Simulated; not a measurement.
Records of electronic-structure calculations.

```json
{"subject": "(KCl)1(PbSe)3 [001] superlattice, started as rocksalt type: from the cell to its phonons", "lattice_ang": [[3.0523, 3.0523, 0.0], [-3.0523, 3.0523, 0.0], [0.0, 0.0, 12.4783]], "atoms": [["Cl", 0.5, 0.5, 1.0], ["K", 0.0, 0.0, 1.0], ["Pb", 0.5, 0.5, 0.2599], ["Pb", 0.0, 0.0, 0.5], ["Pb", 0.5, 0.5, 0.7401], ["Se", 0.0, 1.0, 0.2593], ["Se", 0.5, 0.5, 0.5], ["Se", 0.0, 1.0, 0.7407]], "method": "DFT PBEsol, scalar-relativistic, plane waves, PAW", "program": "unnamed code", "settings_of_one_run": "cutoff 420 eV, 8×8×2 k-mesh, fixed occupations", "cost": "3 runs, 70 min in all on 4 threads of Arm Neoverse V1, shared host (the runs of this entry)", "notes": "The structure was built from a prototype and need not be the compound’s stable phase. The program’s warnings: field response mesh resolution. With the field response the log warns that the k mesh is coarse for the force constants too, so the frequencies may not be converged. Spin-orbit coupling is left out, which can matter for the heavy elements here. The starting cell was built on a prototype and not taken from a measurement, so the phase need not exist. With the macroscopic field of the longitudinal modes the top of the zone-centre spectrum lies at 172 cm⁻¹, against 167 cm⁻¹ without it. These are harmonic frequencies at zero temperature: anharmonic shifts, linewidths and thermal expansion are left out.", "results": {"space_group_after_relaxation_within_0p01_a": "P4/mmm", "volume_per_atom": "29.1 Å³", "gap_on_the_k_mesh": "0.692 eV", "highest_optical_mode_at_the_zone_centre_no_lo_to_term": "167 cm⁻¹", "top_of_the_zone_centre_spectrum_with_the_field": "172 cm⁻¹", "lowest_optical_zone_centre_mode": "19.1 cm⁻¹", "mean_high_frequency_dielectric_constant": "14.3", "mean_static_dielectric_constant": "377", "largest_born_charge_third_of_the_trace": "4.49 e", "imaginary_modes_at_gamma_the_only_wavevector_solved": "none"}}
```

[Logs are printed without paths, hosts, clocks, repeated set-up lines and the standing remarks that a program may print on its own settings, such as how far it seeks lower states.]

[Hosts, paths, dates, database ids (printed as entryN), source tags and the programs' standing remarks are cut or masked in the printed files.]
